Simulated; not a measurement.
Consider Rh wire along [100], 4 atoms a period.

The cell holds 4 atoms: 4 Rh. Cell: a = 8.715 Å, b = 8.715 Å, c = 3.788 Å, α = 90.0°, β = 90.0°, γ = 90.0°. Vacuum lies along a and b. The structure's axis is c.

```xyz
4
Lattice="8.7150 0.0000 0.0000 0.0000 8.7150 0.0000 0.0000 0.0000 3.7879" Properties=species:S:1:pos:R:3
Rh    3.4942    3.4942    0.0000
Rh    5.2208    5.2208    0.0000
Rh    3.4942    5.2208    1.8940
Rh    5.2208    3.4942    1.8940
```

Computed with an electronic-structure code: DFT PBE, plane waves, PAW; bands of a perfect wire; PAW set soft_1. Settings: cutoff 420 eV, 1×1×22 k-mesh, smearing width 0.05 eV, PAW set soft 1.

Q: Give the electronic bands at this level of theory.

An even count of 68 valence electrons could fill 34 bands, but bands overlap in energy here, so the system is a metal. Of the bands kept, 1 crosses the Fermi level on this path.

The electronic bands at the labelled points (eV, zero at the Fermi level):

| point | band 31 | band 32 | band 33 | band 34 | band 35 | band 36 | band 37 | band 38 |
| --- | --- | --- | --- | --- | --- | --- | --- | --- |
| Γ | -0.32 | -0.18 | -0.18 | -0.17 | 0.02 | 0.02 | 0.57 | 0.57 |
| halfway | -0.29 | -0.28 | -0.28 | 0.07 | 0.13 | 0.17 | 0.17 | 1.24 |
| Z | -0.93 | -0.93 | -0.32 | -0.32 | 0.42 | 0.42 | 0.86 | 0.86 |

The run (SCF, bands and DOS, PBE, Rh, 4 atoms, k-mesh 1×1×22, cutoff 420 eV) took 7.7 s on 4 threads of Arm Neoverse V1, shared host.

[Logs are printed without paths, hosts, clocks, repeated set-up lines and the standing remarks that a program may print on its own settings, such as how far it seeks lower states.]

[Hosts, paths, dates, database ids (printed as entryN), source tags and the programs' standing remarks are cut or masked in the printed files.]
